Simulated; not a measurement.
## Stack of 1T-CaBr2 under 1T-PbCl2, shifted by a third of the diagonal in a perpendicular field

Wanted: the out-of-plane response of the stack of 1T-CaBr2 under 1T-PbCl2, shifted by a third of the diagonal. A positive field points along +c.

Program: an electronic-structure code. Level of theory: plane-wave DFT, PBE-D3(BJ), built-in PAW. Results are calculated unless marked as measured.

## (1) Starting point

The cell holds 6 atoms: 2 Br, 1 Ca, 2 Cl and 1 Pb. Cell: a = 3.822 Å, b = 3.822 Å, c = 49.168 Å, α = 90.0°, β = 90.0°, γ = 120.0°. Regions: layer 1: 1T-CaBr2, 3 atoms (2 Br and 1 Ca); layer 2: 1T-PbCl2, 3 atoms (2 Cl and 1 Pb). Vacuum lies along c.

## (2) Relaxation

The starting cell is a guess, so the in-plane lattice and the atoms are relaxed first, with the slab cut off from its images along the normal.

input.yaml reads:

```yaml
crystal:
  lattice:
    - [3.822321, 0.0, 0.0]
    - [-1.9111605, 3.3102270874, 0.0]
    - [0.0, 0.0, 49.1682363288]
  atoms:
    - { symbol: Br, position: [0.6666666667, 0.3333333333, 0.4077835915] }
    - { symbol: Ca, position: [0.0, 0.0, 0.4385343899] }
    - { symbol: Br, position: [0.3333333333, 0.6666666667, 0.4692851883] }
    - { symbol: Cl, position: [0.0, 0.0, 0.5333509395] }
    - { symbol: Pb, position: [0.3333333333, 0.6666666667, 0.562783674] }
    - { symbol: Cl, position: [0.6666666667, 0.3333333333, 0.5922164085] }
  periodic: [true, true, false]
kpoints:
  mp_grid: { grid: [12, 12, 1] }
hamiltonian:
  xc: pbe
  dispersion: d3bj
scf:
  occupations: { method: fermi_dirac, width: 0.05 }
  convergence: { dr2_threshold: 1.0e-09 }
relax:
  f_tol: 0.004
  max_steps: 90
  cell: {}
output:
  write_potential: true
  write_density: true
  volumetric_format: npy
```

Command:

```bash
$ dft run input.yaml --threads 2 --pin off --max-ram 4096MiB --backend cpu --events-out ev --progress --plain --runs-dir out
```

Numbers of over 12 decimals in the logs are rounded to 6 here.

What it wrote:

```text
Warning: relax.cell: scf.convergence.dr2_threshold = 1e-9 eV is looser than the 1.65017574151e-10 eV advised for a relaxation that steers and ends on the stress (1e-10 eV for each atom of the cell: 6, times the square of relax.cell.stress_2d_tol = 0.05 N/m over 19.1 Å (the atoms' height at the walk's start and 5 Å past either face), 2.622e-2 GPa, over a crystal's default 0.05). What an SCF threshold leaves in a stress goes as its square root, and in the free energy as the threshold itself, and one threshold admits the most on a small cell: [figures from the program's tests cut] Set scf.convergence.dr2_threshold to 1.65017574151e-10 eV or tighter. [rest of the remark cut]
Engine: dft, x86_64-unknown-linux-gnu
Pseudopotentials: kind: paw
Pseudopotential: Br, paw, valence charge 7, recommended cutoff 420 eV (normal), Br.paw
Pseudopotential: Ca, paw, valence charge 10, recommended cutoff 420 eV (normal), Ca.paw
Pseudopotential: Cl, paw, valence charge 7, recommended cutoff 420 eV (normal), Cl.paw
Pseudopotential: Pb, paw, valence charge 14, recommended cutoff 420 eV (normal), Pb.paw
Functional definition: PBE
  parameter kappa = 0.804
  parameter beta = 0.066725
  exchange = pbe_x(kappa = kappa, mu = beta*pi^2/3)
  correlation = pbe_c(beta = beta)
Crystal: 6 atoms, lattice volume = 622.113 Å³
Basis set: ecut = 420 eV, 12177 PW (Γ), exchange–correlation on 54×54×720 points (8 copies of the dense FFT grid, shifted against one another)
Bands: 32, of which v1, the nominal top of the filled ones, is band 26 counted from 1 (25 counted from 0)
Symmetry: 6 space group operations
Space group: P3m1 (ITA 156), of the structure as read, at distance tolerance 8.5e-5 Å
k-points: 19 of 144 (time reversal used)
Non-local potential: Br, projectors of the file, l = 0: 2, l = 1: 2, l = 2: 2
Non-local potential: Ca, projectors of the file, l = 0: 3, l = 1: 2, l = 2: 2
Non-local potential: Cl, projectors of the file, l = 0: 2, l = 1: 2, l = 2: 2
Non-local potential: Pb, projectors of the file, l = 0: 2, l = 1: 2, l = 2: 2, l = 3: 2
PAW form: soft (Blöchl's): semilocal exchange-correlation on the pseudo side does not see the compensation charge
PAW one-centre angular grid: Br, 110 points (default); XC on 64 Gauss nodes
PAW one-centre angular grid: Ca, 110 points (default); XC on 64 Gauss nodes
PAW one-centre angular grid: Cl, 110 points (default); XC on 64 Gauss nodes
PAW one-centre angular grid: Pb, 590 points (default); XC on 64 Gauss nodes
Initial density: superposition of atomic densities (neutral atoms: chi_scale 0, normalization atom), corrected by the library's trained network
Initial wavefunctions: pseudopotential atomic-orbital guess
Functional: x = pbe(κ = 0.804, μ = 0.219515), c = pbe(β = 0.066725)
SCF iter   1: F=—  HF=-21457.456487 eV  |F-HF|=—  |Δ(HF+E_count)|=         —  Δρ=7.85e-4  dr2=6.64e-3  ethr=1.77e-3  ⟨swp⟩=23.9  Hψ=6507  notcnv=0  defer=5
preconditioner: auto → Resta (q_TF=auto, 1.804 Å⁻¹)  ε∞=1.5  [insulator: Δε(μ)=2.678 eV  Ē_g=14.616 eV  σ=0.050 eV  W_gap=1.00  n_scr=28 (ndim 8)  ℏωp=10.5 eV  f_vac=0.741  D(μ)=0.00/eV (n_scr^D=0)  ε∞_Penn≈1.5  vacuum switching on, ρ_ref=1.5e-2 e/Å³]
SCF iter   2: F=—  HF=-21457.458791 eV  |F-HF|=—  |Δ(HF+E_count)|=   2.30e-3  Δρ=4.12e-4  dr2=2.31e-3  ethr=1.28e-5  ⟨swp⟩=3.4  Hψ=1812  notcnv=0  defer=23
SCF iter   3: F=—  HF=-21457.458884 eV  |F-HF|=—  |Δ(HF+E_count)|=   9.24e-5  Δρ=2.77e-4  dr2=2.13e-3  ethr=4.43e-6  ⟨swp⟩=3.0  Hψ=1152  notcnv=0  defer=23
SCF iter   4: F=—  HF=-21457.458705 eV  |F-HF|=—  |Δ(HF+E_count)|=   1.79e-4  Δρ=1.09e-4  dr2=2.17e-4  ethr=4.10e-6  ⟨swp⟩=2.6  Hψ=949  notcnv=0  defer=23
SCF iter   5: F=—  HF=-21457.458713 eV  |F-HF|=—  |Δ(HF+E_count)|=   8.07e-6  Δρ=4.41e-5  dr2=1.19e-5  ethr=4.18e-7  ⟨swp⟩=2.9  Hψ=1067  notcnv=0  defer=23
SCF iter   6: F=—  HF=-21457.458721 eV  |F-HF|=—  |Δ(HF+E_count)|=   7.50e-6  Δρ=1.61e-5  dr2=1.15e-6  ethr=2.29e-8  ⟨swp⟩=3.2  Hψ=1272  notcnv=0  defer=23
SCF iter   7: F=—  HF=-21457.458772 eV  |F-HF|=—  |Δ(HF+E_count)|=   5.17e-5  Δρ=3.28e-6  dr2=1.64e-7  ethr=2.22e-9  ⟨swp⟩=2.6  Hψ=1182  notcnv=0  defer=24
SCF iter   8: F=—  HF=-21457.458772 eV  |F-HF|=—  |Δ(HF+E_count)|=   4.33e-8  Δρ=1.47e-6  dr2=2.90e-8  ethr=3.15e-10  ⟨swp⟩=3.4  Hψ=1322  notcnv=0  defer=24
SCF iter   9: F=—  HF=-21457.458772 eV  |F-HF|=—  |Δ(HF+E_count)|=   3.12e-8  Δρ=5.98e-7  dr2=2.11e-9  ethr=5.57e-11  ⟨swp⟩=2.8  Hψ=1016  notcnv=0  defer=25
SCF iter  10: F=-21457.458772 eV  HF=-21457.458772 eV  |F-HF|=7.20e-10  |Δ(HF+E_count)|=   1.32e-8  Δρ=1.95e-7  dr2=3.39e-10  ethr=1.92e-12  ⟨swp⟩=11.7  Hψ=5105  notcnv=0
SCF 1 converged in 10 iterations: F = -21457.458772 eV  dr2 = 3.39e-10
  greatest PAW one-centre occupation: 0.995 electrons in one spin orbital (limit 2), on the Ca atom at site 1 (counted from 0), in its partial waves of l = 0
relax step   1: F+E_penalty+E_count = -21457.45877241 eV  Δ(F+E_penalty+E_count) = +0.000e0 eV  max|allowed force component| = 2.628e0 eV/Å  Δτ_max = 0.0000 Å  P = +20.683 N/m  Ω = 622.113 Å³  fix = [c, alpha, beta]  reactions: c +0.000 N/m  (10 SCF iters, accepted)
Crystal: 6 atoms, lattice volume = 643.767 Å³
Basis set: ecut = 420 eV, 12693 PW (Γ), exchange–correlation on 54×54×720 points (8 copies of the dense FFT grid, shifted against one another)
Initial density: handed on by an earlier stage of this run
Initial wavefunctions: those handed on with the density
iter 1 solved again at ethr=5.36e-4 eV; its pass at ethr=3.10e-3 eV (dr2=2.79e-1 eV) is discarded
SCF iter   1: F=—  HF=-21458.836048 eV  |F-HF|=—  |Δ(HF+E_count)|=         —  Δρ=3.21e-3  dr2=2.80e-1  ethr=5.36e-4  ⟨swp⟩=2.0  Hψ=5088  notcnv=0
preconditioner: auto → Resta (q_TF=auto, 1.794 Å⁻¹)  ε∞=1.5  [insulator: Δε(μ)=3.403 eV  Ē_g=14.216 eV  σ=0.050 eV  W_gap=1.00  n_scr=28 (ndim 8)  ℏωp=10.3 eV  f_vac=0.736  D(μ)=0.00/eV (n_scr^D=0)  ε∞_Penn≈1.5  vacuum switching on, ρ_ref=1.5e-2 e/Å³]
SCF iter   2: F=—  HF=-21458.763338 eV  |F-HF|=—  |Δ(HF+E_count)|=   7.27e-2  Δρ=1.40e-3  dr2=1.97e-2  ethr=5.36e-4  ⟨swp⟩=4.1  Hψ=1476  notcnv=0  defer=8
SCF iter   3: F=—  HF=-21458.759166 eV  |F-HF|=—  |Δ(HF+E_count)|=   4.17e-3  Δρ=6.09e-4  dr2=2.53e-3  ethr=3.79e-5  ⟨swp⟩=2.9  Hψ=1288  notcnv=0  defer=21
SCF iter   4: F=—  HF=-21458.759608 eV  |F-HF|=—  |Δ(HF+E_count)|=   4.43e-4  Δρ=3.46e-4  dr2=3.68e-3  ethr=4.86e-6  ⟨swp⟩=3.0  Hψ=1158  notcnv=0  defer=21
SCF iter   5: F=—  HF=-21458.759182 eV  |F-HF|=—  |Δ(HF+E_count)|=   4.26e-4  Δρ=9.35e-5  dr2=6.79e-5  ethr=4.86e-6  ⟨swp⟩=2.7  Hψ=912  notcnv=0  defer=21
[...]
relax step   5: F+E_penalty+E_count = -21459.37031512 eV  Δ(F+E_penalty+E_count) = -1.948e-2 eV  max|allowed force component| = 6.857e-2 eV/Å  Δτ_max = 0.1354 Å  P = +0.242 N/m  Ω = 777.183 Å³  energy of the carried Pulay correction = -2.728e-3 eV  fix = [c, alpha, beta]  reactions: c +0.000 N/m  (9 SCF iters, accepted)
relax step   6: F+E_penalty+E_count = -21459.37203434 eV  Δ(F+E_penalty+E_count) = -1.719e-3 eV  max|allowed force component| = 4.630e-2 eV/Å  Δτ_max = 0.0210 Å  P = -0.074 N/m  Ω = 777.457 Å³  energy of the carried Pulay correction = -2.732e-3 eV  fix = [c, alpha, beta]  reactions: c -0.000 N/m  (8 SCF iters, accepted)
relax step   7: F+E_penalty+E_count = -21459.37247787 eV  Δ(F+E_penalty+E_count) = -4.435e-4 eV  max|allowed force component| = 7.252e-3 eV/Å  Δτ_max = 0.0244 Å  P = +0.001 N/m  Ω = 777.517 Å³  energy of the carried Pulay correction = -2.733e-3 eV  fix = [c, alpha, beta]  reactions: c +0.000 N/m  (8 SCF iters, accepted)
relax step   8: F+E_penalty+E_count = -21459.37248595 eV  Δ(F+E_penalty+E_count) = -8.081e-6 eV  max|allowed force component| = 9.246e-4 eV/Å  Δτ_max = 0.0009 Å  P = +0.002 N/m  Ω = 777.401 Å³  energy of the carried Pulay correction = -2.731e-3 eV  fix = [c, alpha, beta]  reactions: c +0.000 N/m  (6 SCF iters, accepted)
relax step   9: F+E_penalty+E_count = -21459.37892806 eV  Δ(F+E_penalty+E_count) = -6.442e-3 eV  max|allowed force component| = 9.357e-4 eV/Å  Δτ_max = 0.0000 Å  P = +0.105 N/m  Ω = 777.401 Å³  fix = [c, alpha, beta]  reactions: c +0.000 N/m  stress off target by 1.05e-1 N/m on what of the cell is left free  SCF on the basis re-selected at this cell (its energy is not comparable with the rows above)  (7 SCF iters)
relax step  10: F+E_penalty+E_count = -21459.37910791 eV  Δ(F+E_penalty+E_count) = -1.799e-4 eV  max|allowed force component| = 1.401e-3 eV/Å  Δτ_max = 0.0085 Å  P = +0.031 N/m  Ω = 779.807 Å³  energy of the carried Pulay correction = -3.439e-5 eV  fix = [c, alpha, beta]  reactions: c +0.000 N/m  (8 SCF iters, accepted)
relax step  11: F+E_penalty+E_count = -21459.37912388 eV  Δ(F+E_penalty+E_count) = -1.597e-5 eV  max|allowed force component| = 1.095e-3 eV/Å  Δτ_max = 0.0083 Å  P = -0.001 N/m  Ω = 781.162 Å³  energy of the carried Pulay correction = -5.388e-5 eV  fix = [c, alpha, beta]  reactions: c -0.000 N/m  (8 SCF iters, accepted)
iter 1 solved again at ethr=2.30e-6 eV; its pass at ethr=3.10e-3 eV (dr2=1.20e-3 eV) is discarded
SCF iter   1: F=—  HF=-21459.379451 eV  |F-HF|=—  |Δ(HF+E_count)|=         —  Δρ=4.02e-6  dr2=2.63e-8  ethr=2.30e-6  ⟨swp⟩=4.4  Hψ=8017  notcnv=0
eigensolver tolerance schedule: the retry pair's looser diagonalisation over-reported the residual by 45436.69 of it (diagonalisation noise at an unbounded share of the residual, at the tolerance the schedule requests for it); recorded, not acted on — ethr = c·dr2/N_el stays at c = 1.0e-1
preconditioner: auto → Resta (q_TF=auto, 1.737 Å⁻¹)  ε∞=1.5  [insulator: Δε(μ)=3.125 eV  Ē_g=12.191 eV  σ=0.050 eV  W_gap=1.00  n_scr=68 (ndim 8)  ℏωp=8.8 eV  f_vac=0.745  D(μ)=0.00/eV (n_scr^D=0)  ε∞_Penn≈1.5  vacuum switching on, ρ_ref=1.1e-2 e/Å³]
SCF iter   2: F=—  HF=-21459.379158 eV  |F-HF|=—  |Δ(HF+E_count)|=   2.93e-4  Δρ=2.09e-6  dr2=9.89e-9  ethr=5.06e-11  ⟨swp⟩=6.1  Hψ=2750  notcnv=0
SCF iter   3: F=—  HF=-21459.379166 eV  |F-HF|=—  |Δ(HF+E_count)|=   7.57e-6  Δρ=1.38e-6  dr2=2.65e-9  ethr=1.90e-11  ⟨swp⟩=2.0  Hψ=1079  notcnv=0
SCF iter   4: F=-21459.379178 eV  HF=-21459.379177 eV  |F-HF|=7.33e-7  |Δ(HF+E_count)|=   1.18e-5  Δρ=2.37e-7  dr2=8.65e-10  ethr=1.92e-12  ⟨swp⟩=17.2  Hψ=5521  notcnv=0
SCF 12 converged in 4 iterations: F = -21459.379178 eV  dr2 = 8.65e-10
relax step  12: F+E_penalty+E_count = -21459.37917817 eV  Δ(F+E_penalty+E_count) = -5.429e-5 eV  max|allowed force component| = 1.100e-3 eV/Å  Δτ_max = 0.0000 Å  P = -0.001 N/m  Ω = 781.162 Å³  fix = [c, alpha, beta]  reactions: c -0.000 N/m  stress off target by 1.49e-3 N/m on what of the cell is left free  SCF on the basis re-selected at this cell (its energy is not comparable with the rows above)  (4 SCF iters)
basis re-selected at this cell: Δ(F+E_penalty+E_count) = -5.429e-5 eV, ΔP = -0.000 N/m vs the last step (what re-selecting the basis moved, of the pressure what is left beyond the Pulay correction that the steps carried, after the strain that the cell walked since its last selection, with what the two solves' SCF thresholds leave and, on support functions, any second-order correction that the steps lacked; it is no m [...]
WARN: The output density's exchange-correlation potential varies sharply where the density is thin. Do not read a vacuum level from v_tot or v_xc, or from such a field of the output density. On a cell that repeats whose density bears no net charge and no dipole along the vacuum's axis use v_es (v_loc + v_h of the components); under efield.dipole_correction with no amplitude use v_es + v_field, which holds any externa [...]
SCF converged after 4 iterations
Free energy (F): -21459.379178 eV
Harris-Foulkes:  -21459.379177 eV  (|F-HF|=7.33e-7)
Internal energy: -21459.379178 eV  (E = F + TS)
E sigma→0 (E₀):  -21459.379178 eV
Fermi energy:    -5.682378 eV
--- Per-component energies (eV) ---
  E_band       = -883.060582
  E_kinetic    = 1152.810092
  E_local      = -135385.344419  (includes V_loc(G=0)·N_el)
  E_nonlocal   = 611.122024
  E_hartree    = 66951.971876
  E_xc         = -1102.794026
  E_vxc        = -756.236162  (∫ρ·V_xc dr)
  E_paw        = -17071.747571  (= ΣΔE_a)
  E_vpaw       = -409.360069  (= ΣTr[D̂ρ^β])
  E_aug_tail   = 0.000223  (compensation charges beyond the density's cutoff)
  E_ewald      = 63385.754003
  E_disp       = -1.151380  (pairwise vdW)
  E_smearing   = -0.000000  (= −TS)
  E_closure    = -0.000000  (closes the sum)
  Σ components = -21459.379178   (vs F -21459.379178, Δ=0.00e0)
--- Forces (eV/Å), atoms counted from 1 ---
  atom   1  Br     0.00000000     0.00000000     0.00042723
  atom   2  Ca     0.00000000    -0.00000000     0.00053097
  atom   3  Br     0.00000000    -0.00000000    -0.00110026
  atom   4  Cl     0.00000000     0.00000000     0.00047606
  atom   5  Pb    -0.00000000    -0.00000000    -0.00043941
  atom   6  Cl     0.00000000     0.00000000     0.00010360
  max |Σ_I F_I| component: 1.82e-6 eV/Å
--- 2D stress c σ (N/m, compression-positive) ---
       -0.001485       0.000000       0.000000
        0.000000      -0.001485       0.000000
        0.000000       0.000000      -0.000000
  P = ½ c Tr σ = -0.0015 N/m
--- Band table (eV; the first three rows and the last of 19) ---
  k-point 0: bands = [... 22 lower, -8.0413, -7.6546, -7.6546, -7.4725, -4.1802, -2.3907, -2.3907, -2.2285, ... 2 higher]
  k-point 1: bands = [... 22 lower, -7.9127, -7.7734, -7.6897, -7.4543, -4.0140, -2.5371, -2.3340, -2.0742, ... 2 higher]
  k-point 2: bands = [... 22 lower, -8.0601, -7.7833, -7.6736, -7.4770, -3.6452, -2.7040, -2.1901, -2.1465, ... 2 higher]
  k-point 18: bands = [... 22 lower, -8.2035, -8.1434, -8.0750, -7.3051, -2.3332, -2.3123, -1.9120, -1.5946, ... 2 higher]
--- Relaxed structure (10 steps of the walk, 10 accepted, 2 SCFs on fresh bases) ---
  F+E_penalty+E_count = -21459.37917817 eV   max|allowed force component| = 1.100e-3 eV/Å   (the final SCF, on the basis selected at the relaxed cell)
  cell:  # Å, volume = 781.1617 Å³
    - [4.283146, 0, 0]
    - [-2.141573, 3.709313, 0]
    - [0, 0, 49.1682363288]
  atoms:
    - { symbol: Br, position: [0.666667, 0.333333, 0.408496] }
    - { symbol: Ca, position: [2.308787085977811e-18, 0, 0.439934] }
    - { symbol: Br, position: [0.333333, 0.666667, 0.471075] }
    - { symbol: Cl, position: [-5.161427695022029e-18, 0, 0.530221] }
    - { symbol: Pb, position: [0.333333, 0.666667, 0.561384] }
    - { symbol: Cl, position: [0.666667, 0.333333, 0.592844] }
```

Wall time 15 min (2 threads of Intel Xeon at 2.50GHz (Skylake/Cascade Lake), shared host); peak memory 1.1 GiB.

Step by step:

```tsv
step	energy less that of the first step (eV)	largest force component (eV/Å)	volume (Å³)
1	0.0000	2.6277	622.11
2	-1.3005	0.8391	643.77
3	-1.7461	0.2569	694.27
4	-1.8921	0.1321	747.21
5	-1.9115	0.0686	777.18
6	-1.9133	0.0463	777.46
7	-1.9137	0.0073	777.52
8	-1.9137	0.0009	777.40
9*	-1.9202	0.0009	777.40
10	-1.9203	0.0014	779.81
11	-1.9204	0.0011	781.16
12*	-1.9204	0.0011	781.16
```

Relaxation steps marked * repeat the geometry before them on a plane-wave basis chosen anew for their cell, so energy and pressure can jump there.

The run keeps the 6 symmetry operations that it works with, so distortions that break them were not tested.

```tsv
cell as run	before	after	change
a (Å)	3.822	4.283	+12.1 %
b (Å)	3.822	4.283	+12.1 %
```

The atoms that moved most (Å, along periodic axes as changes of fractional coordinates times the final cell, across vacuum about the mean position):

```tsv
atom	dx	dy	dz	length
Cl4	0.000	0.000	-0.154	0.154
Br3	0.000	0.000	0.088	0.088
Ca2	0.000	0.000	0.069	0.069
Pb5	0.000	0.000	-0.069	0.069
Br1	0.000	0.000	0.035	0.035
Cl6	0.000	0.000	0.031	0.031
```

Final coordinates:

```xyz
6
Lattice="4.2831 0.0000 0.0000 -2.1416 3.7093 0.0000 0.0000 0.0000 49.1682" Properties=species:S:1:pos:R:3
Br    2.1416    1.2364   20.0850
Ca    0.0000    0.0000   21.6308
Br    0.0000    2.4729   23.1619
Cl    0.0000    0.0000   26.0700
Pb    0.0000    2.4729   27.6023
Cl    2.1416    1.2364   29.1491
```

Numbers from this step:

```yaml
gap_on_the_k_mesh: 3.125 eV
```

The lattice constant a goes from 3.822 to 4.283 Å.

(Part 1 of 2 ends here.)

[Logs are printed without paths, hosts, clocks, repeated set-up lines and the standing remarks that a program may print on its own settings, such as how far it seeks lower states.]

[Hosts, paths, dates, database ids (printed as entryN), source tags and the programs' standing remarks are cut or masked in the printed files.]

[Maps of the electrostatic potential energy from the program leave out the sawtooth potential of an applied field or a dipole correction, so their vacuum need not be flat; planar profiles and work functions include it.]
